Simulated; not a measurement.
# 1T-BiSI monolayer: dipole of the cell against applied field, fitted and tested on a withheld row

System: 1T-BiSI monolayer, 1 I, 1 Bi and 1 S in the cell. Cell as run: a = 4.130, b = 4.130, c = 21.548 Å, angles 90.0, 90.0, 120.0°, 3 atoms. From the study “1T-BiSI monolayer in a perpendicular field”.

Method: plane-wave DFT, PBE-D3(BJ), built-in PAW; response to a field along the normal, atoms held. The program's warnings: xc potential rough in thin density. Semilocal functionals give gaps that are too small, and excitons are not included. The field series itself is without spin-orbit coupling.

The table, with one value held back:

| applied field (V/Å) | dipole of the cell (e·Å) |
| --- | --- |
| -0.2 | -0.1263 |
| -0.1 | -0.0814 |
| 0 | -0.0365 |
| 0.1 | ? |
| 0.2 | 0.0534 |
| 0.35 | 0.1208 |

**Question.** Fit the rows given and predict the dipole of the cell at applied field = 0.1 V/Å.

**Law.** In a weak field the induced dipole is proportional to the field, so the points should lie on a straight line whose intercept is the permanent dipole. In symbols, p = c0 + c1 F, with dipole of the cell in e·Å.

**Fit.** Least squares on 5 rows: the means are 0.05 for F and -0.014 for the value; the sums about the means are Sxx = 0.2 and Sxy = 0.08986. So c1 = Sxy/Sxx = 0.4493 and c0 = -0.014 − c1 × 0.05 = -0.036465.

| applied field (V/Å) | computed | fit | computed − fit |
| --- | --- | --- | --- |
| -0.2 | -0.1263 | -0.12632 | 0.00002 |
| -0.1 | -0.0814 | -0.08139 | -0.00001 |
| 0 | -0.0365 | -0.03646 | -0.00004 |
| 0.2 | 0.0534 | 0.05339 | 0.00001 |
| 0.35 | 0.1208 | 0.12079 | 0.00001 |

The slope, 0.449 e Å²/V, is the response of the cell; times 14.40 eV Å it is a polarisability volume α of 6.47 Å³. Over the cell's area of 14.77 Å², 4πα/A = 5.5 Å, which in a slab model is d (1 − 1/ε).

**Prediction.** At applied field = 0.1 V/Å the law predicts 0.00847 e·Å. The computed value is 0.0085 e·Å, within one unit of its last digit of the prediction. The row lies between fitted rows, so this is an interpolation. The miss is of the size of the rounding of the printed values.

Measured cost of this study's runs, whether or not they are used above (PBE-D3(BJ), BiSI, 3 atoms, k-mesh 12×12×1, cutoff 420 eV), all on 4 threads of AMD EPYC 9R45 (Zen 5), shared host:

| run | runs | wall time |
| --- | --- | --- |
| SCF, bands and DOS | 2 | 5.5 to 5.8 s each |
| SCF and bands | 4 | 2.8 to 3 s each |

[Hosts, paths, dates, database ids (printed as entryN), source tags and the programs' standing remarks are cut or masked in the printed files.]

[Maps of the electrostatic potential energy from the program leave out the sawtooth potential of an applied field or a dipole correction, so their vacuum need not be flat; planar profiles and work functions include it.]
